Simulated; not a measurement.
# Simulated STM of Pd(100)-p(2x2)-C, hollow site, part 2 of 4

What would an STM show on Pd(100)-p(2x2)-C, hollow site at several biases?

Plane-wave DFT, PBE, built-in PAW (the session's first sound run).

So far, work function, upper face (eV): step 2 (relaxing the slab) 5.20.

## 3. Band densities for the images

This step: plane-wave DFT, PBE, built-in PAW; Tersoff-Hamann images.

In the Tersoff-Hamann model the current follows the density of the states between the Fermi level and the bias, at the tip's place. That density is a faint tail, so the mesh is dense, empty bands are added and converged tightly, and narrow windows give the spectrum.

input.yaml

```yaml
crystal:
  lattice:
    - [5.5012907576, 0.0, 0.0]
    - [0.0, 5.5012907576, 0.0]
    - [0.0, 0.0, 23.847114124]
  atoms:
    - { symbol: Pd, position: [0.25, 0.25, 0.3564372593] }
    - { symbol: Pd, position: [0.25, 0.75, 0.3564372593] }
    - { symbol: Pd, position: [0.75, 0.25, 0.3564372593] }
    - { symbol: Pd, position: [0.75, 0.75, 0.3564372593] }
    - { symbol: Pd, position: [0.0, 0.0, 0.437998491] }
    - { symbol: Pd, position: [0.0, 0.5, 0.437998491] }
    - { symbol: Pd, position: [0.5, 0.0, 0.437998491] }
    - { symbol: Pd, position: [0.5, 0.5, 0.437998491] }
    - { symbol: Pd, position: [0.25, 0.25, 0.5232682728] }
    - { symbol: Pd, position: [0.25, 0.75, 0.5217991124] }
    - { symbol: Pd, position: [0.75, 0.25, 0.5217991124] }
    - { symbol: Pd, position: [0.75, 0.75, 0.5245686315] }
    - { symbol: Pd, position: [-0.0040407763, -0.0040407763, 0.6104615305] }
    - { symbol: Pd, position: [-0.0040407763, 0.5040407763, 0.6104615305] }
    - { symbol: Pd, position: [0.5040407763, -0.0040407763, 0.6104615305] }
    - { symbol: Pd, position: [0.5040407763, 0.5040407763, 0.6104615305] }
    - { symbol: C, position: [0.25, 0.25, 0.6084649793] }
kpoints:
  mp_grid: { grid: [12, 12, 1] }
hamiltonian:
  xc: pbe
scf:
  occupations: { method: fermi_dirac, width: 0.05 }
  convergence: { dr2_threshold: 1.0e-09 }
  n_extra_bands: 33
efield:
  axis: 3
  dipole_correction: true
  ramp_position: 0.97
  ramp_width: 0.06
output:
  band_densities:
    - { e_range: [-0.05, 0] }
    - { e_range: [-0.4, 0] }
    - { e_range: [-1.2, 0] }
    - { e_range: [0, 0.05] }
    - { e_range: [0, 0.4] }
    - { e_range: [0, 1.2] }
    - { e_range: [-2.0, -1.8] }
    - { e_range: [-1.8, -1.6] }
    - { e_range: [-1.6, -1.4] }
    - { e_range: [-1.4, -1.2] }
    - { e_range: [-1.2, -1.0] }
    - { e_range: [-1.0, -0.8] }
    - { e_range: [-0.8, -0.6] }
    - { e_range: [-0.6, -0.4] }
    - { e_range: [-0.4, -0.2] }
    - { e_range: [-0.2, 0.0] }
    - { e_range: [0.0, 0.2] }
    - { e_range: [0.2, 0.4] }
    - { e_range: [0.4, 0.6] }
    - { e_range: [0.6, 0.8] }
    - { e_range: [0.8, 1.0] }
    - { e_range: [1.0, 1.2] }
    - { e_range: [1.2, 1.4] }
    - { e_range: [1.4, 1.6] }
    - { e_range: [1.6, 1.8] }
    - { e_range: [1.8, 2.0] }
  band_residual_tolerance: 0.0001
  dos: { projected: true, e_range: [-5, 4] }
  write_potential: true
  write_density: true
  volumetric_format: npy
```

Launch:

```console
$ dft run input.yaml --threads 4 --pin off --max-ram 12288MiB --backend cpu --events-out ev --progress --plain --runs-dir out
```

Numbers of over 12 decimals in the logs are rounded to 6 here.

Log:

```text
[...]
Crystal: 17 atoms, lattice volume = 721.714 Å³
Basis set: ecut = 420 eV, 14051 PW (Γ)
Bands: 179, of which v1, the nominal top of the filled ones, is band 146 counted from 1 (145 counted from 0)
Symmetry: 8 space group operations
[...]
k-points: 28 of 144
[...]
SCF iter   1: F=—  HF=-111811.086296 eV  |F-HF|=—  |Δ(HF+E_count)|=         —  Δρ=8.49e-3  dr2=3.68e0  ethr=1.77e-3  p=0.060 e·Å  D=1.50e-2 V/Å  ΔV_dip=-0.36 eV  dr2_dipole=8.78e-1  V_vac-E_F(+/−)=4.63/4.98 eV  ⟨swp⟩=7.7  Hψ=21233  notcnv=0  defer=296
[...]
SCF iter  15: F=-111810.951623 eV  HF=-111810.951623 eV  |F-HF|=2.26e-9  |Δ(HF+E_count)|=   2.87e-8  Δρ=2.43e-7  dr2=8.77e-10  ethr=1.00e-12  p=-0.016 e·Å  D=-3.99e-3 V/Å  ΔV_dip=0.10 eV  dr2_dipole=6.64e-11  V_vac-E_F(+/−)=5.21/5.11 eV  ⟨swp⟩=21.5  Hψ=25495  notcnv=0
SCF 1 converged in 15 iterations: F = -111810.951623 eV  dr2 = 8.77e-10
[...]
WARN: The output density's exchange-correlation potential varies sharply where the density is thin. Do not read a vacuum level from v_tot or v_xc, or from such a field of the output density. On a cell that repeats whose density bears no net charge and no dipole along the vacuum's axis use v_es (v_loc + v_h of the components); under efield.dipole_correction with no amplitude use v_es + v_field, which holds any externa [...]
SCF converged after 15 iterations
Free energy (F): -111810.951623 eV
[...]
Internal energy: -111810.714569 eV  (E = F + TS)
E sigma→0 (E₀):  -111810.833096 eV
Entropy (-TS):   -0.237054 eV (-13.944 meV/atom)
Fermi energy:    3.169159 eV
Dipole field:    D = -0.003983 V/Å  (p = -0.015887 e·Å, saw-weighted, corrected)
Work function:   Φ+ = 5.2075 eV   Φ− = 5.1124 eV
[...]
--- Band table (eV; the first three rows and the last of 28) ---
  k-point 0: bands = [... 142 lower, 3.2027, 3.2027, 3.3588, 3.5021, 3.5654, 3.5658, 3.8333, 4.4047, ... 29 higher]
  k-point 1: bands = [... 142 lower, 3.2169, 3.2452, 3.2782, 3.4979, 3.5060, 3.5595, 3.7673, 4.1346, ... 29 higher]
  k-point 2: bands = [... 142 lower, 3.1013, 3.1048, 3.2387, 3.3109, 3.3610, 3.6029, 3.6847, 3.8594, ... 29 higher]
  k-point 27: bands = [... 142 lower, 2.5268, 2.5268, 3.0311, 3.0311, 3.1190, 3.1362, 3.4267, 3.4893, ... 29 higher]
--- Band densities, each state counted as filled ---
  window                                       electrons  max residual (eV)  cut levels
  e_range: [-0.05, 0]                           1.708333             3.1e-6           0
  e_range: [-0.4, 0]                           13.819444             3.1e-6           0
  e_range: [-1.2, 0]                           43.986111             3.1e-6           0
  e_range: [0, 0.05]                            1.444444             5.7e-6           0
  e_range: [0, 0.4]                             5.680556             1.3e-5           0
  e_range: [0, 1.2]                            10.541667             3.4e-5           0
  e_range: [-2, -1.8]                           5.513889             1.3e-6           0
  e_range: [-1.8, -1.6]                         6.847222             1.3e-6           0
  e_range: [-1.6, -1.4]                         7.486111             1.7e-6           0
  e_range: [-1.4, -1.2]                         5.944444             1.9e-6           0
  e_range: [-1.2, -1]                           7.305556             1.4e-6           0
  e_range: [-1, -0.8]                           7.680556             1.8e-6           0
  e_range: [-0.8, -0.6]                         7.805556             1.7e-6           0
  e_range: [-0.6, -0.4]                         7.375000             1.6e-6           0
  e_range: [-0.4, -0.2]                         7.041667             1.8e-6           0
  e_range: [-0.2, 0]                            6.777778             3.1e-6           0
  e_range: [0, 0.2]                             4.069444             8.2e-6           0
  e_range: [0.2, 0.4]                           1.611111             1.3e-5           0
  e_range: [0.4, 0.6]                           1.125000             3.4e-5           0
  e_range: [0.6, 0.8]                           1.375000             2.8e-5           0
  e_range: [0.8, 1]                             1.333333             3.1e-5           0
  e_range: [1, 1.2]                             1.027778             2.8e-5           0
  e_range: [1.2, 1.4]                           1.083333             2.3e-5           0
  e_range: [1.4, 1.6]                           1.069444             1.2e-5           0
  e_range: [1.6, 1.8]                           1.319444             1.0e-5           0
  e_range: [1.8, 2]                             0.958333             2.1e-5           0
```

It took 2.9 min on 4 threads of Arm Neoverse V2, shared host; peak memory 4.9 GiB; 11 min of CPU time.

Numbers from this step:

| Item | Value |
| --- | --- |
| energy at zero smearing | -111810.8331 eV |
| work function, upper face | 5.207 eV |
| work function, lower face | 5.112 eV |
| dipole along the normal | -0.01589 e·Å |
| decay constant at -0.05 V | 1.191 Å⁻¹ |
| decay constant at -0.4 V | 1.218 Å⁻¹ |
| decay constant at -1.2 V | 1.285 Å⁻¹ |
| decay constant at +0.05 V | 1.233 Å⁻¹ |
| decay constant at +0.4 V | 1.163 Å⁻¹ |
| decay constant at +1.2 V | 1.123 Å⁻¹ |
| step between the vacuum levels | 0.09500 eV |

Tip height over the top atom over a1 and a2. Constant current at the density 8.368e-06 e/Å^3, sample bias +0.05 V.

Values in Å, 12 rows by 16 columns, each cell a mean:
```
3.09 3.02 2.95 2.88 2.85 2.89 2.96 3.04 3.10 3.14 3.16 3.17 3.18 3.17 3.16 3.14
3.11 3.05 2.99 2.92 2.90 2.93 3.00 3.07 3.13 3.17 3.19 3.20 3.21 3.20 3.19 3.16
3.12 3.07 3.00 2.94 2.91 2.95 3.01 3.08 3.14 3.18 3.20 3.21 3.22 3.21 3.20 3.17
3.12 3.06 2.99 2.93 2.90 2.94 3.00 3.07 3.14 3.17 3.20 3.21 3.21 3.21 3.19 3.17
3.10 3.04 2.97 2.90 2.87 2.91 2.98 3.05 3.11 3.15 3.18 3.19 3.19 3.19 3.17 3.15
3.05 2.99 2.91 2.84 2.81 2.85 2.92 3.00 3.07 3.11 3.13 3.14 3.15 3.14 3.13 3.10
2.96 2.88 2.79 2.70 2.67 2.72 2.81 2.90 2.98 3.02 3.05 3.06 3.07 3.06 3.05 3.02
2.85 2.76 2.65 2.54 2.49 2.56 2.67 2.78 2.87 2.93 2.96 2.97 2.98 2.97 2.95 2.92
2.77 2.67 2.54 2.42 2.36 2.44 2.57 2.69 2.80 2.86 2.89 2.91 2.91 2.91 2.89 2.85
2.81 2.72 2.60 2.48 2.43 2.50 2.62 2.74 2.84 2.89 2.93 2.94 2.95 2.94 2.92 2.89
2.92 2.84 2.74 2.64 2.60 2.66 2.76 2.85 2.94 2.99 3.02 3.03 3.03 3.03 3.01 2.98
3.02 2.95 2.86 2.79 2.75 2.80 2.88 2.96 3.03 3.08 3.10 3.11 3.12 3.11 3.10 3.07
```
Columns: a1 from 0 to 0.95; rows upwards: a2 from 0 to 0.95.

Tip height over the top atom over a1 and a2. Constant current at the density 1.524e-05 e/Å^3, sample bias +1.2 V.

Ten even steps from '0' (4.41 Å) to '9' (4.56 Å):
```
76544444567788888887
76654445667889999988
87655555678899999998
87655555678899999998
87665556678899999998
87655555678899999998
87655555678899999998
76654445667889999988
76544444567788888887
65543334556778888877
55432223455667777766
54321112345566666665
43211011234455565554
32110001123445555544
32100000123445555544
32110001123445555544
43211011234455565554
54321112345566666665
55432223455667777766
65543334556778888877
```
Columns: a1 from 0 to 0.95; rows upwards: a2 from 0 to 0.95.

Tip height over the top atom over a1 and a2. Constant current at the density 1.562e-05 e/Å^3, sample bias -0.05 V.

Ten even steps from '_' (2.92 Å) to '@' (3.06 Å):
```
@@%%**==--::--==**%%@@@@@@@@%%%%%%@@@@@@
@@%%**==::::::==**%%@@@@@@@@@@@@@@@@@@@@
%%##++--......--++##%%@@@@@@@@%%@@@@@@@@
%%**==::..__..::==**%%%%@@@@%%%%%%@@@@%%
##**==::______::==**##%%@@%%%%%%%%%%@@%%
%%**==::..__..::==**%%%%@@@@%%%%%%@@@@%%
%%##++--......--++##%%@@@@@@@@%%@@@@@@@@
@@%%**==::::::==**%%@@@@@@@@@@@@@@@@@@@@
@@%%**==--::--==**%%@@@@@@@@%%%%%%@@@@@@
@@%%**==--::--==**%%@@@@@@%%%%##%%%%@@@@
%%##++==--::--==++##%%%%%%##******##%%%%
**++==--::..::--==++******++======++****
====--::......::--========--::::::--====
----::..______..::------::....__....::--
::::....______....::::::::..______..::::
----::..______..::------::....__....::--
====--::......::--========--::::::--====
**++==--::..::--==++******++======++****
%%##++==--::--==++##%%%%%%##******##%%%%
@@%%**==--::--==**%%@@@@@@%%%%##%%%%@@@@
```
Columns: a1 from 0 to 0.95; rows upwards: a2 from 0 to 0.95.

Tip height over the top atom over a1 and a2. Constant current at the density 4.541e-07 e/Å^3, sample bias -0.05 V.

Ten even steps from '_' (4.45 Å) to '@' (4.55 Å):
```
**++==----::----==++**####%%%%%%%%%%####
##**++==------==++**####%%%%@@@@@@%%%%##
##**++==------==++**##%%%%@@@@@@@@@@%%%%
##**++==------==++**##%%@@@@@@@@@@@@@@%%
##**++==------==++**##%%@@@@@@@@@@@@@@%%
##**++==------==++**##%%@@@@@@@@@@@@@@%%
##**++==------==++**##%%%%@@@@@@@@@@%%%%
##**++==------==++**####%%%%@@@@@@%%%%##
**++==----::----==++**####%%%%%%%%%%####
++++==--::::::--==++++**##############**
++==--::::..::::--==++++**************++
==--::::......::::--====++++++++++++++==
--::::..______..::::----==============--
::::..__________..::::------------------
::....__________....::::--------------::
::::..__________..::::------------------
--::::..______..::::----==============--
==--::::......::::--====++++++++++++++==
++==--::::..::::--==++++**************++
++++==--::::::--==++++**##############**
```
Columns: a1 from 0 to 0.95; rows upwards: a2 from 0 to 0.95.

Density over a1 and a2. Constant height 4.5 Å over the top atom, sample bias +0.05 V.

Ten even steps from '_' (0.80 × 1e-7 e/Å³) to '@' (3.56 × 1e-7 e/Å³):
```
++====----::----====++**####%%%%%%####**
**++====------====++**##%%%%%%%%%%%%%%##
****++====--====++****##%%@@@@@@@@@@%%##
##**++==========++**##%%%%@@@@@@@@@@%%%%
##**++==========++**##%%%%@@@@@@@@@@%%%%
##**++==========++**##%%%%@@@@@@@@@@%%%%
****++====--====++****##%%@@@@@@@@@@%%##
**++====------====++**##%%%%%%%%%%%%%%##
++====----::----====++**####%%%%%%####**
++==--::::::::::--==++++****######****++
==--::::......::::--====++**********++==
--::::....__....::::--====++++++++++====
::::..__________..::::--==============--
::....__________....::----==========----
::..______________..::::----======----::
::....__________....::----==========----
::::..__________..::::--==============--
--::::....__....::::--====++++++++++====
==--::::......::::--====++**********++==
++==--::::::::::--==++++****######****++
```
Columns: a1 from 0 to 0.95; rows upwards: a2 from 0 to 0.95.

Table of local density of states 4 A over the top atom by energy, zero at the Fermi level; values in e/(Å³ eV):

```tsv
energy (eV)	mean over the cell	over C (atom 17)	over Pd (atom 13)
-1.90	9.2e-6	8.3e-6	8.9e-6
-1.70	5.1e-6	5.6e-6	5.2e-6
-1.50	7.3e-6	5.8e-6	7.8e-6
-1.30	1.6e-5	1.3e-5	1.7e-5
-1.10	2.2e-5	1.5e-5	2.4e-5
-0.90	3.1e-5	3.0e-5	3.3e-5
-0.70	1.6e-5	9.7e-6	1.8e-5
-0.50	2.5e-5	1.4e-5	2.7e-5
-0.30	1.9e-5	1.4e-5	2.1e-5
-0.10	2.6e-5	2.5e-5	2.7e-5
-0.03	3.0e-5	2.6e-5	3.1e-5
0.03	1.5e-5	5.1e-6	1.5e-5
0.10	2.3e-5	1.4e-5	2.4e-5
0.30	3.5e-5	3.3e-5	3.6e-5
0.50	3.4e-5	2.9e-5	3.5e-5
0.70	4.2e-5	2.4e-5	4.4e-5
0.90	5.1e-5	3.6e-5	5.2e-5
1.10	5.1e-5	5.3e-5	5.3e-5
1.30	3.6e-5	3.5e-5	3.8e-5
1.50	5.2e-5	3.5e-5	5.5e-5
1.70	7.0e-5	5.7e-5	7.3e-5
1.90	4.9e-5	4.0e-5	5.2e-5
```

States from -0.4 to 0 eV. Table of planar mean of the window's density by height over the top atom:

```tsv
height over the top atom (Å)	planar mean of the window's density (e/Å³)
1.50	0.00317
1.75	0.00183
2.00	0.00103
2.25	5.8e-4
2.50	3.2e-4
2.75	1.8e-4
3.00	1.0e-4
3.25	5.5e-5
3.50	3.0e-5
3.75	1.7e-5
4.00	9.0e-6
4.25	4.9e-6
4.50	2.6e-6
4.75	1.4e-6
5.00	7.7e-7
5.25	4.1e-7
5.50	2.2e-7
5.75	1.2e-7
6.00	6.4e-8
6.25	3.5e-8
6.50	1.9e-8
6.75	1.0e-8
7.00	5.5e-9
7.25	3.0e-9
```

Projected DOS per atom over height of the atomic layer and energy from the Fermi level. Layers: Pd4 Pd4 Pd4 Pd4C from below.

Values in states/eV, 22 rows by 4 columns, each cell a mean:
```
0.01 0.01 0.01 0.08
0.01 0.02 0.02 0.12
0.02 0.03 0.04 0.16
0.02 0.03 0.04 0.13
0.03 0.03 0.05 0.18
0.04 0.05 0.09 0.29
0.04 0.06 0.09 0.34
0.08 0.10 0.20 0.37
0.28 0.18 0.24 0.24
1.61 1.63 1.09 0.44
2.22 2.57 2.03 1.09
3.06 1.93 2.16 1.76
2.32 1.42 2.00 1.91
2.62 1.57 1.68 2.17
2.45 1.33 1.54 1.84
2.53 2.58 2.26 2.26
1.60 1.74 2.05 1.52
1.28 1.43 1.45 1.12
1.83 2.07 2.23 1.65
1.28 2.29 1.78 0.98
0.92 2.61 2.15 0.77
0.16 0.63 0.59 0.19
```
Columns: height of the atomic layer (Å) from 8.5 to 14.5; rows upwards: energy from the Fermi level (eV) from -4.97 to 3.92.

Band density in the ca plane at fractional y = 0.250, with atoms of Pd and C within 0.2 Å of it.

Ten steps, logarithmic in the rise over the least value, from '0' (0.00 Å⁻³) to '9' (0.11 Å⁻³), each cell a mean:
```
00000123232100000121221000000000000000000000
00000257676300001465652000000000000000000000
00000259998300002598963000000000000000000000
00000148997300001489852000000000000000000000
00000259998300002588963000000000000000000000
00000247666300001464652000000000000000000000
00000123232100000121221000000000000000000000
00000111121000000010000000000000000000000000
00000134454100000122210000000000000000000000
00001257886300000255531001210000000000000000
00001357997310000256631012321000000000000000
00001357997310000256631012321000000000000000
00001257886300000255531001210000000000000000
00000134443100000122210000000000000000000000
00000111121000000010000000000000000000000000
```
Columns run along c (16.0 Å, from fractional 0.23 to 0.90 of the cell), rows up along a (5.5 Å). Atoms in or near the plane, at fractional coordinates: Pd at (0.36, 0.25), Pd at (0.36, 0.75), Pd at (0.52, 0.25), Pd at (0.52, 0.75), C at (0.61, 0.25).

Band density in the ca plane at fractional y = 0.250, with atoms of Pd and C within 0.2 Å of it.

Ten steps, logarithmic in the rise over the least value, from '0' (0.00 Å⁻³) to '9' (0.60 Å⁻³), each cell a mean:
```
00001123332001110133321001000000000000000000
00001246765200101466752000000000000000000000
00001358997410002699973100000000000000000000
00001368998410002589963100000000000000000000
00001358997410002699973100000000000000000000
00001246665200101466752000000000000000000000
00001123332001110133321011000000000000000000
00001122111011110011110011000000000000000000
00001234554101110244431011110000000000000000
00012357887410001477762112211000000000000000
00012479998520000379852233321000000000000000
00012479998520001379852233321000000000000000
00012357887410001477752112211000000000000000
00001234553101110244431011110000000000000000
00001122111011110011110011000000000000000000
```
Columns run along c (16.0 Å, from fractional 0.23 to 0.90 of the cell), rows up along a (5.5 Å). Atoms in or near the plane, at fractional coordinates: Pd at (0.36, 0.25), Pd at (0.36, 0.75), Pd at (0.52, 0.25), Pd at (0.52, 0.75), C at (0.61, 0.25).

Band density in the ca plane at fractional y = 0.250, with atoms of Pd and C within 0.2 Å of it.

Values in Å⁻³, 8 rows by 16 columns, each cell a mean:
```
0.0 0.0 0.1 0.2 0.0 0.0 0.1 0.2 0.0 0.0 0.0 0.0 0.0 0.0 0.0 0.0
0.0 0.0 0.7 1.3 0.1 0.0 0.7 1.0 0.1 0.0 0.0 0.0 0.0 0.0 0.0 0.0
0.0 0.0 0.5 0.9 0.1 0.0 0.5 0.8 0.0 0.0 0.0 0.0 0.0 0.0 0.0 0.0
0.0 0.0 0.1 0.1 0.0 0.0 0.0 0.1 0.0 0.0 0.0 0.0 0.0 0.0 0.0 0.0
0.0 0.0 0.1 0.2 0.0 0.0 0.1 0.1 0.0 0.0 0.0 0.0 0.0 0.0 0.0 0.0
0.0 0.0 0.8 1.4 0.1 0.0 0.3 0.7 0.1 0.1 0.0 0.0 0.0 0.0 0.0 0.0
0.0 0.0 0.5 1.0 0.1 0.0 0.3 0.6 0.0 0.0 0.0 0.0 0.0 0.0 0.0 0.0
0.0 0.0 0.1 0.1 0.0 0.0 0.0 0.1 0.0 0.0 0.0 0.0 0.0 0.0 0.0 0.0
```
Columns run along c (16.0 Å, from fractional 0.23 to 0.90 of the cell), rows up along a (5.5 Å). Atoms in or near the plane, at fractional coordinates: Pd at (0.36, 0.25), Pd at (0.36, 0.75), Pd at (0.52, 0.25), Pd at (0.52, 0.75), C at (0.61, 0.25).

By hand: a state at energy E under a flat barrier decays with κ = 0.512 √(barrier in eV) Å⁻¹. For the window at +0.05 V the mean barrier is 5.21 − (+0.03) = 5.18 eV, so κ = 1.17 Å⁻¹ for states at the zone centre; the fit gives 1.23 Å⁻¹. It is larger, as for states with momentum along the surface, which decay faster.

Over the biases and setpoints the corrugation runs from 0.060 to 0.88 Å.

(Continued in part 3 of 4.)

[Logs are printed without paths, hosts, clocks, repeated set-up lines and the standing remarks that a program may print on its own settings, such as how far it seeks lower states.]

[Hosts, paths, dates, database ids (printed as entryN), source tags and the programs' standing remarks are cut or masked in the printed files.]
